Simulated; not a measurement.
# Alpha-In2S3 ferroelectric layer bilayer (AB) in a perpendicular field, part 2 of 4

Aim: how the alpha-In2S3 ferroelectric layer bilayer (AB) screens a field along its normal, and what the field does to its bands. A positive field points along +c.

Plane-wave DFT, PBE-D3(BJ), built-in PAW (the session's first sound run).

So far. Step 2 (Relaxing the slab): The lattice constant a goes from 3.940 to 3.885 Å.

## Step 3: Single point, field 0, start network

A sawtooth potential applies the field, turning back in the middle of the vacuum. With the dipole correction the typed value is the field outside the slab. The induced dipole is small, so the SCF threshold is tight.

The cell differs from the one that the last finished run ended in (c 63.550 → 33.676 Å).

Contents of input.yaml:

```yaml
crystal:
  lattice:
    - [3.8846654571, 0.0, 0.0]
    - [-1.9423327285, 3.364218971, 0.0]
    - [0.0, 0.0, 33.6761213852]
  atoms:
    - { symbol: S, position: [0.0, 0.0, 0.2672516795] }
    - { symbol: In, position: [0.3333333333, 0.6666666667, 0.3015795151] }
    - { symbol: S, position: [0.3333333333, 0.6666666667, 0.3728099405] }
    - { symbol: In, position: [0.6666666667, 0.3333333333, 0.4205877678] }
    - { symbol: S, position: [0.0, 0.0, 0.4566622681] }
    - { symbol: S, position: [0.6666666667, 0.3333333333, 0.5434195076] }
    - { symbol: In, position: [0.0, 0.0, 0.5773868371] }
    - { symbol: S, position: [0.0, 0.0, 0.6486058146] }
    - { symbol: In, position: [0.3333333333, 0.6666666667, 0.6964812503] }
    - { symbol: S, position: [0.6666666667, 0.3333333333, 0.7327483205] }
kpoints:
  mp_grid: { grid: [12, 12, 1] }
  band_path:
    path: [[0, 0, 0], [0.5, 0, 0], [0.33333333, 0.33333333, 0], [0, 0, 0]]
    npoints: 16
hamiltonian:
  xc: pbe
  dispersion: d3bj
scf:
  occupations: { method: fermi_dirac, width: 0.02585 }
  convergence: { dr2_threshold: 1.0e-10 }
efield:
  axis: 3
  dipole_correction: true
  ramp_position: 0.97
  ramp_width: 0.06
  amplitude: 0
output:
  dos: { projected: true, e_range: [-6, 5] }
  bader: true
  write_potential: true
  write_density: true
  volumetric_format: npy
  elf: true
```

Launch:

```bash
$ dft run input.yaml --threads 4 --pin off --max-ram 12288MiB --backend cpu --events-out ev --progress --plain --runs-dir out
```

Numbers of over 12 decimals in the logs are rounded to 6 here.

Output:

```text
[...]
Crystal: 10 atoms, lattice volume = 440.109 Å³
Basis set: ecut = 420 eV, 8705 PW (Γ)
Bands: 54, of which v1, the nominal top of the filled ones, is band 44 counted from 1 (43 counted from 0)
Symmetry: 6 space group operations
[...]
k-points: 19 of 144 (time reversal used)
[...]
SCF iter   1: F=—  HF=-27811.772735 eV  |F-HF|=—  |Δ(HF+E_count)|=         —  Δρ=1.17e-3  dr2=1.86e-1  ethr=1.77e-3  p=-0.095 e·Å  D=-3.92e-2 V/Å  ΔV_dip=1.32 eV  dr2_dipole=1.35e-1  V_vac-E_F(+/−)=6.30/4.97 eV  ⟨swp⟩=9.6  Hψ=5365  notcnv=0  defer=7
efield: sawtooth ramp at fractional position 0.9700 (set: `efield.ramp_position`, or a place that a band, a saddle search or an elastic batch's reference lends), width 0.0600; the density the first Hamiltonian is built on has a dipole p = -0.095 e·Å; the dipole correction subtracts the counter field D = -3.92e-2 V/Å, which shifts the + side's vacuum level by +1.32 eV against the − side's; the planar-averaged density in the ramp window peaks in size at 6.9e-6 e/Å³
[...]
SCF iter   2: F=—  HF=-27811.799844 eV  |F-HF|=—  |Δ(HF+E_count)|=   2.71e-2  Δρ=3.51e-3  dr2=1.34e0  ethr=2.11e-4  p=-0.259 e·Å  D=-1.06e-1 V/Å  ΔV_dip=3.58 eV  dr2_dipole=1.14e0  V_vac-E_F(+/−)=7.05/3.46 eV  ⟨swp⟩=3.5  Hψ=1613  notcnv=0  defer=78  recentre
[...]
SCF iter  16: F=-27811.728006 eV  HF=-27811.728006 eV  |F-HF|=9.46e-11  |Δ(HF+E_count)|=  1.46e-11  Δρ=3.78e-8  dr2=6.46e-11  ethr=1.00e-12  p=-0.193 e·Å  D=-7.94e-2 V/Å  ΔV_dip=2.67 eV  dr2_dipole=3.54e-11  V_vac-E_F(+/−)=6.98/4.30 eV  ⟨swp⟩=2.0  Hψ=1854  notcnv=0
SCF 1 converged in 16 iterations: F = -27811.728006 eV  dr2 = 6.46e-11
[...]
NSCF: frozen V_eff on 49 k-points
efield: sawtooth ramp at fractional position 0.9700 (kept from the solve that this one continues, or follows in the run), width 0.0600; the density the first Hamiltonian is built on has a dipole p = -0.193 e·Å; the dipole correction subtracts the counter field D = -7.94e-2 V/Å, which shifts the + side's vacuum level by +2.67 eV against the − side's; the planar-averaged density in the ramp window peaks in size at 1.7e-7 e/Å³
[...]
SCF converged after 16 iterations
Free energy (F): -27811.728006 eV
[...]
Internal energy: -27811.726615 eV  (E = F + TS)
E sigma→0 (E₀):  -27811.727311 eV
Entropy (-TS):   -0.001391 eV (-0.139 meV/atom)
Fermi energy:    1.142677 eV
Dipole field:    D = -0.079406 V/Å  (p = -0.193130 e·Å, saw-weighted, corrected)
Work function:   Φ+ = 6.9759 eV   Φ− = 4.3018 eV
Levels:          The Fermi level and band energies are counted from a zero that moves with the ramp; work functions are not
[...]
--- Band table (eV; the first three rows and the last of 19) ---
  k-point 0: bands = [... 40 lower, 0.6421, 0.6421, 1.0316, 1.0316, 1.1049, 2.2493, 2.9567, 3.8256, ... 6 higher]
  k-point 1: bands = [... 40 lower, 0.4642, 0.5045, 0.8088, 1.0623, 1.4033, 2.5814, 3.1435, 4.1124, ... 6 higher]
  k-point 2: bands = [... 40 lower, 0.2086, 0.2140, 0.5697, 1.0742, 1.9181, 3.1111, 3.3496, 4.1793, ... 6 higher]
  k-point 18: bands = [... 40 lower, -0.9943, -0.5190, -0.2112, 0.8677, 2.7535, 2.9192, 3.9680, 4.2017, ... 6 higher]
--- Bader charges: 10 sites ---
  site symbol  charge [e]  shift [e]
     0      S     -0.8218     0.0020
     1     In      1.1940     0.0027
     2      S     -0.9019     0.0011
     3     In      1.3154     0.0023
     4      S     -0.7968     0.0018
     5      S     -0.8149     0.0020
     6     In      1.1986     0.0026
     7      S     -0.9006     0.0011
     8     In      1.3147     0.0023
     9      S     -0.7867     0.0018
  estimated error of the sums over rays = 5.7e-4 e
```

Elapsed: 57 s, on 4 threads of Arm Neoverse V1, shared host; peak memory 1.4 GiB; 3.8 min of CPU time.

Numbers from this step:

```yaml
energy_at_zero_smearing: -27811.7273 eV
work_function_upper_face: 6.976 eV
work_function_lower_face: 4.302 eV
dipole_along_the_normal: -0.1931 e·Å
step_between_the_vacuum_levels: 2.674 eV
```

Running mean over a fixed 2.7 Å (it still follows the layers) of the planar mean; the ramp of the sawtooth is left out. Electron's electrostatic potential energy less the Fermi level against z:

| z (Å) | electron's electrostatic potential energy less the Fermi level (eV) |
| --- | --- |
| 4 | 4.30 |
| 5 | 4.30 |
| 6 | 4.28 |
| 7 | 3.73 |
| 8 | 0.169 |
| 9 | -4.83 |
| 10 | -6.47 |
| 11 | -3.74 |
| 12 | -1.88 |
| 13 | -4.00 |
| 14 | -5.86 |
| 15 | -4.91 |
| 16 | -0.419 |
| 17 | 1.24 |
| 18 | -2.26 |
| 19 | -5.61 |
| 20 | -3.25 |
| 21 | -1.09 |
| 22 | -1.70 |
| 23 | -4.37 |
| 24 | -4.38 |
| 25 | -0.348 |
| 26 | 4.31 |
| 27 | 6.77 |
| 28 | 6.97 |
| 29 | 6.98 |
| 30 | 6.98 |

The density of states has structure finer than the step of the table below, so its rows give means over 0.25 eV, whole bins alone (the curve runs from -6 to 1.99 eV). Peaks (eV: height): -5.370: 11.3, -4.700: 22.5, -3.570: 14.5, -3.460: 17.6, -1.560: 12.9, -0.600: 21.0, -0.290: 18.2.

Table of density of states by energy, zero at the Fermi level; means over each step:

| energy (eV) | density of states (states/eV a cell) |
| --- | --- |
| -5.75 | 2.49 |
| -5.50 | 3.16 |
| -5.25 | 1.55 |
| -5.00 | 3.50 |
| -4.75 | 7.22 |
| -4.50 | 4.59 |
| -4.25 | 4.68 |
| -4.00 | 5.10 |
| -3.75 | 4.26 |
| -3.50 | 10.2 |
| -3.25 | 8.14 |
| -3.00 | 7.49 |
| -2.75 | 7.45 |
| -2.50 | 5.65 |
| -2.25 | 7.31 |
| -2.00 | 7.70 |
| -1.75 | 7.01 |
| -1.50 | 8.90 |
| -1.25 | 4.18 |
| -1.00 | 3.11 |
| -0.75 | 3.66 |
| -0.50 | 4.46 |
| -0.25 | 7.36 |
| 0.00 | 0.655 |
| 0.25 | 0.220 |
| 0.50 | 0.276 |
| 0.75 | 0.592 |
| 1.00 | 2.36 |
| 1.25 | 2.75 |
| 1.50 | 4.08 |
| 1.75 | 3.38 |

Projected DOS per atom over height of the atomic layer and energy from the Fermi level. Layers: S In S In S S In S In S from below.

Values in states/eV, 22 rows by 10 columns, each cell a mean:
```
0.39 0.72 0.35 0.74 0.41 0.12 0.16 0.04 0.02 0.04
0.75 1.18 0.50 0.75 0.45 0.05 0.08 0.02 0.01 0.02
0.63 0.97 0.24 0.29 0.23 0.01 0.02 0.01 0.00 0.00
0.19 0.25 0.06 0.06 0.06 0.00 0.00 0.00 0.00 0.00
0.08 0.10 0.02 0.01 0.02 0.00 0.00 0.00 0.00 0.00
0.02 0.03 0.00 0.00 0.01 0.01 0.01 0.39 0.03 0.65
0.00 0.00 0.00 0.00 0.01 0.12 0.07 2.02 0.14 3.11
0.00 0.00 0.01 0.00 0.03 0.23 0.11 1.20 0.23 2.44
0.01 0.01 0.12 0.01 0.25 0.37 0.07 1.08 0.24 1.11
0.11 0.07 1.83 0.13 2.95 0.63 0.11 0.93 0.28 0.79
0.13 0.07 1.03 0.17 1.71 1.09 0.18 1.34 0.46 0.98
0.22 0.08 1.16 0.23 1.47 1.88 0.26 1.03 0.43 0.72
0.32 0.07 1.09 0.26 1.03 1.65 0.36 0.48 0.26 0.41
1.00 0.09 1.36 0.41 0.94 1.53 0.48 0.84 0.39 0.55
1.97 0.24 1.19 0.43 0.83 1.57 0.67 1.17 0.49 0.51
2.00 0.36 0.43 0.26 0.53 0.93 0.44 0.65 0.32 0.30
1.69 0.47 0.78 0.38 0.61 0.44 0.18 0.13 0.14 0.14
1.42 0.56 0.68 0.33 0.48 0.17 0.07 0.17 0.22 0.19
1.19 0.64 1.41 0.61 0.58 0.13 0.08 0.33 0.54 0.40
0.48 0.22 0.11 0.12 0.13 0.09 0.09 0.37 0.66 0.45
0.15 0.06 0.14 0.18 0.17 0.66 0.73 0.56 0.18 0.13
0.11 0.06 0.21 0.31 0.26 1.00 0.95 0.27 0.08 0.05
```
Columns: height of the atomic layer (Å) from 9 to 24.7 (not evenly spaced); rows upwards: energy from the Fermi level (eV) from -5.96 to 1.96.

The electronic bands at the labelled points (eV, zero at the Fermi level):

| point | band 41 | band 42 | band 43 | band 44 | band 45 | band 46 | band 47 | band 48 |
| --- | --- | --- | --- | --- | --- | --- | --- | --- |
| Γ | -0.50 | -0.50 | -0.11 | -0.11 | -0.04 | 1.11 | 1.81 | 2.68 |
| halfway | -1.25 | -1.25 | -0.60 | -0.10 | 1.06 | 1.87 | 2.30 | 2.67 |
| M | -1.78 | -1.47 | -0.57 | -0.22 | 0.80 | 1.22 | 1.92 | 2.18 |
| halfway | -1.93 | -1.57 | -1.00 | -0.31 | 1.41 | 1.56 | 2.60 | 2.73 |
| K | -2.14 | -1.66 | -1.35 | -0.27 | 1.61 | 1.78 | 2.83 | 3.06 |
| halfway | -1.46 | -0.98 | -0.66 | -0.41 | 1.39 | 2.05 | 2.62 | 3.01 |
| Γ | -0.50 | -0.50 | -0.11 | -0.11 | -0.04 | 1.11 | 1.81 | 2.68 |

ELF in the ca plane at fractional y = 0.000, with atoms of S and In within 0.2 Å of it. It is the smooth field of the valence electrons, not physical close to the nuclei.

Ten even steps from '0' (0.00) to '9' (0.93), each cell a mean:
```
00000000000000247999437862000000014785279940
00000000000000136899888741000111002688899720
00000000000000013578887421112454211367886300
00000000000000000123433221125787421123432002
00000000000000000000111122236788521111100004
00000000000000000001122122235788521112210003
00000000000000001346664321124676311246664101
00000000000000024789988631001232112578898510
00000000000000146899768852000000003787689830
00000000000000247998116862000000014772069950
```
Columns run along c (16.0 Å, from fractional 0.05 to 0.52 of the cell), rows up along a (3.9 Å). Atoms in or near the plane, at fractional coordinates: S at (0.27, 0.00), S at (0.46, 0.00).

Electrostatic potential energy in the ca plane at fractional y = 0.000, with atoms of S and In within 0.2 Å of it. With pseudopotentials it is smooth inside the atoms' cores, unlike the true potential.

Ten even steps from '0' (-34 eV) to '9' (7 eV), each cell a mean:
```
99999999999999999970001689999999999830004899
99999999999999999985225889999999999863147999
99999999999999999998778888999999988888789999
99999999999999999999988778899998887788999999
99999999999999999999987767899888877778999999
99999999999999999999988777899988887788999999
99999999999999999999888888899999888888899999
99999999999999999997557888999999999886578999
99999999999999999972002789999999999850016999
99999999999999999960110589999999999720203899
```
Columns run along c (16.0 Å, from fractional 0.05 to 0.52 of the cell; values clipped at the 3rd and 97th percentile), rows up along a (3.9 Å). Atoms in or near the plane, at fractional coordinates: S at (0.27, 0.00), S at (0.46, 0.00).

Valence density in the ca plane at fractional y = 0.000, with atoms of S and In within 0.2 Å of it. It is the smooth field of the valence electrons, not physical close to the nuclei.

Values in units of 1e-1 e/Å³, 6 rows by 16 columns, each cell a mean:
```
0.0 0.0 0.0 0.0 0.0 0.1 3.1 9.2 5.9 0.6 0.3 0.4 1.6 8.4 8.0 1.0
0.0 0.0 0.0 0.0 0.0 0.0 0.9 4.2 2.9 0.8 0.9 1.3 1.6 4.0 2.9 0.5
0.0 0.0 0.0 0.0 0.0 0.0 0.2 0.9 2.2 1.4 1.9 3.1 2.4 1.6 0.5 0.4
0.0 0.0 0.0 0.0 0.0 0.0 0.3 1.3 2.1 1.2 1.6 2.6 2.1 1.9 0.8 0.4
0.0 0.0 0.0 0.0 0.0 0.1 1.4 6.4 3.8 0.7 0.6 0.9 1.5 5.8 4.6 0.6
0.0 0.0 0.0 0.0 0.0 0.1 3.8 8.0 6.4 0.6 0.2 0.3 1.7 7.9 8.3 1.1
```
Columns run along c (16.0 Å, from fractional 0.05 to 0.52 of the cell), rows up along a (3.9 Å). Atoms in or near the plane, at fractional coordinates: S at (0.27, 0.00), S at (0.46, 0.00).

The work function of the upper face is 6.98 eV.

## Step 4: Single point, field 0.1 V/Å

Changes to input.yaml since step 3:

```diff
@@ -30,8 +30,6 @@
   dipole_correction: true
-  ramp_position: 0.97
-  ramp_width: 0.06
-  amplitude: 0
+  ramp_position: 0.9629
+  ramp_width: 0.0742
+  amplitude: 0.1
 output:
-  dos: { projected: true, e_range: [-6, 5] }
-  bader: true
   write_potential: true
@@ -39,2 +37 @@
   volumetric_format: npy
-  elf: true
```

Output:

```text
[...]
Crystal: 10 atoms, lattice volume = 440.109 Å³
Basis set: ecut = 420 eV, 8705 PW (Γ)
Bands: 54, of which v1, the nominal top of the filled ones, is band 44 counted from 1 (43 counted from 0)
Symmetry: 6 space group operations
[...]
k-points: 19 of 144 (time reversal used)
[...]
k-point 0: bands = [... 40 lower, 0.6883, 0.6883, 1.0513, 1.0901, 1.0901, 2.2557, 2.9454, 3.8676, ... 6 higher]
  k-point 1: bands = [... 40 lower, 0.5185, 0.5528, 0.8646, 1.1186, 1.3457, 2.5892, 3.1304, 4.1559, ... 6 higher]
  k-point 2: bands = [... 40 lower, 0.2494, 0.2641, 0.6295, 1.1285, 1.8593, 3.1084, 3.3469, 4.1188, ... 6 higher]
  k-point 18: bands = [... 40 lower, -0.9615, -0.5288, -0.1781, 0.9282, 2.7074, 2.8635, 4.0105, 4.2350, ... 6 higher]
[key lines of the parts left out:]
SCF converged after 23 iterations
Free energy (F): -27811.714674 eV
Fermi energy:    1.191614 eV
Dipole field:    D = -0.030689 V/Å  (p = -0.074641 e·Å, saw-weighted, corrected)
```

It took 43 s on 4 threads; peak memory 1.3 GiB; 2.8 min of CPU time.

The dipole is -0.0746 e·Å, 0.118 e·Å from its value without field.

## Step 5: Atoms held, field -0.1 V/Å

Changes to input.yaml since step 4:

```diff
@@ -32,3 +32,3 @@
   ramp_width: 0.0742
-  amplitude: 0.1
+  amplitude: -0.1
 output:
```

Output:

```text
[...]
Crystal: 10 atoms, lattice volume = 440.109 Å³
Basis set: ecut = 420 eV, 8705 PW (Γ)
Bands: 54, of which v1, the nominal top of the filled ones, is band 44 counted from 1 (43 counted from 0)
Symmetry: 6 space group operations
[...]
k-points: 19 of 144 (time reversal used)
[...]
k-point 0: bands = [... 40 lower, 0.6196, 0.6196, 1.0002, 1.0002, 1.1372, 2.2445, 2.9633, 3.7978, ... 6 higher]
  k-point 1: bands = [... 40 lower, 0.4334, 0.4804, 0.7791, 1.0325, 1.4374, 2.5755, 3.1513, 4.0849, ... 6 higher]
  k-point 2: bands = [... 40 lower, 0.1876, 0.1886, 0.5348, 1.0459, 1.9523, 3.1082, 3.3548, 4.2140, ... 6 higher]
  k-point 18: bands = [... 40 lower, -1.0119, -0.5183, -0.2258, 0.8326, 2.7789, 2.9512, 3.9451, 4.1841, ... 6 higher]
[key lines of the parts left out:]
SCF converged after 22 iterations
Free energy (F): -27811.753436 eV
Fermi energy:    1.130543 eV
Dipole field:    D = -0.129739 V/Å  (p = -0.315551 e·Å, saw-weighted, corrected)
```

Wall time 43 s (4 threads); peak memory 1.3 GiB.

The dipole is -0.316 e·Å, -0.122 e·Å from its value without field, and the gap 0.090 eV.

## Step 6: Atoms held, field 0.2 V/Å

Changes to input.yaml since step 5:

```diff
@@ -32,3 +32,3 @@
   ramp_width: 0.0742
-  amplitude: -0.1
+  amplitude: 0.2
 output:
```

Output:

```text
[...]
Crystal: 10 atoms, lattice volume = 440.109 Å³
Basis set: ecut = 420 eV, 8705 PW (Γ)
Bands: 54, of which v1, the nominal top of the filled ones, is band 44 counted from 1 (43 counted from 0)
Symmetry: 6 space group operations
[...]
k-points: 19 of 144 (time reversal used)
[...]
k-point 0: bands = [... 40 lower, 0.7201, 0.7201, 1.0097, 1.1321, 1.1321, 2.2581, 2.9383, 3.8902, ... 6 higher]
  k-point 1: bands = [... 40 lower, 0.5582, 0.5864, 0.9048, 1.1589, 1.3006, 2.5919, 3.1227, 4.1782, ... 6 higher]
  k-point 2: bands = [... 40 lower, 0.2796, 0.2992, 0.6741, 1.1672, 1.8135, 3.0991, 3.3505, 4.0683, ... 6 higher]
  k-point 18: bands = [... 40 lower, -0.9378, -0.5405, -0.1502, 0.9733, 2.6723, 2.8207, 4.0408, 4.2297, ... 6 higher]
[key lines of the parts left out:]
SCF converged after 24 iterations
Free energy (F): -27811.713186 eV
Fermi energy:    1.224015 eV
Dipole field:    D = 0.018983 V/Å  (p = 0.046171 e·Å, saw-weighted, corrected)
```

Elapsed: 45 s, on 4 threads; peak memory 1.3 GiB.

The dipole is 0.0462 e·Å, 0.239 e·Å from its value without field.

## Step 7: Single point, field -0.2 V/Å

Changes to input.yaml since step 6:

```diff
@@ -32,3 +32,3 @@
   ramp_width: 0.0742
-  amplitude: 0.2
+  amplitude: -0.2
 output:
```

Output:

```text
[...]
Crystal: 10 atoms, lattice volume = 440.109 Å³
Basis set: ecut = 420 eV, 8705 PW (Γ)
Bands: 54, of which v1, the nominal top of the filled ones, is band 44 counted from 1 (43 counted from 0)
Symmetry: 6 space group operations
[...]
k-points: 19 of 144 (time reversal used)
[...]
k-point 0: bands = [... 40 lower, 0.5877, 0.5877, 0.9581, 0.9581, 1.1765, 2.2369, 2.9726, 3.7605, ... 6 higher]
  k-point 1: bands = [... 40 lower, 0.3931, 0.4466, 0.7393, 0.9924, 1.4791, 2.5659, 3.1627, 4.0477, ... 6 higher]
  k-point 2: bands = [... 40 lower, 0.1533, 0.1601, 0.4901, 1.0074, 1.9944, 3.0997, 3.3649, 4.2553, ... 6 higher]
  k-point 18: bands = [... 40 lower, -1.0354, -0.5223, -0.2406, 0.7874, 2.8108, 2.9909, 3.9143, 4.1600, ... 6 higher]
[key lines of the parts left out:]
SCF converged after 19 iterations
Free energy (F): -27811.791067 eV
Fermi energy:    1.125279 eV
Dipole field:    D = -0.179463 V/Å  (p = -0.436490 e·Å, saw-weighted, corrected)
```

Wall time 41 s (4 threads); peak memory 1.3 GiB.

The dipole is -0.436 e·Å, -0.243 e·Å from its value without field, and the gap 0.168 eV.

## Step 8: Atoms held, field 0.35 V/Å

Changes to input.yaml since step 7:

```diff
@@ -30,6 +30,8 @@
   dipole_correction: true
-  ramp_position: 0.9629
-  ramp_width: 0.0742
-  amplitude: -0.2
+  ramp_position: 0.9455
+  ramp_width: 0.109
+  amplitude: 0.35
 output:
+  dos: { projected: true, e_range: [-6, 5] }
+  bader: true
   write_potential: true
@@ -37 +39,2 @@
   volumetric_format: npy
+  elf: true
```

Output:

```text
[...]
Crystal: 10 atoms, lattice volume = 440.109 Å³
Basis set: ecut = 420 eV, 8705 PW (Γ)
Bands: 54, of which v1, the nominal top of the filled ones, is band 44 counted from 1 (43 counted from 0)
Symmetry: 6 space group operations
[...]
k-points: 19 of 144 (time reversal used)
[...]
--- Bader charges: 10 sites ---
  site symbol  charge [e]  shift [e]
     0      S     -0.8403     0.0020
     1     In      1.1883     0.0027
     2      S     -0.9001     0.0011
     3     In      1.3138     0.0023
     4      S     -0.7922     0.0018
     5      S     -0.8190     0.0020
     6     In      1.1974     0.0026
     7      S     -0.8972     0.0011
     8     In      1.3119     0.0023
     9      S     -0.7627     0.0018
  estimated error of the sums over rays = 5.7e-4 e
[key lines of the parts left out:]
SCF converged after 27 iterations
Free energy (F): -27811.734161 eV
Fermi energy:    1.226263 eV
Dipole field:    D = 0.096198 V/Å  (p = 0.233973 e·Å, saw-weighted, corrected)
```

The job ended after 68 s (4 threads; peak memory 1.4 GiB).

The dipole is 0.234 e·Å, 0.427 e·Å from its value without field.

(Continued in part 3 of 4.)

[Logs are printed without paths, hosts, clocks, repeated set-up lines and the standing remarks that a program may print on its own settings, such as how far it seeks lower states.]

[Hosts, paths, dates, database ids (printed as entryN), source tags and the programs' standing remarks are cut or masked in the printed files.]

[Maps of the electrostatic potential energy from the program leave out the sawtooth potential of an applied field or a dipole correction, so their vacuum need not be flat; planar profiles and work functions include it.]

[The density of states shown here was stored with 400 of the rows of the run's finer table, so its peaks can read low, often by over a quarter, or be missed, and its means over a window can be off by a tenth or more.]
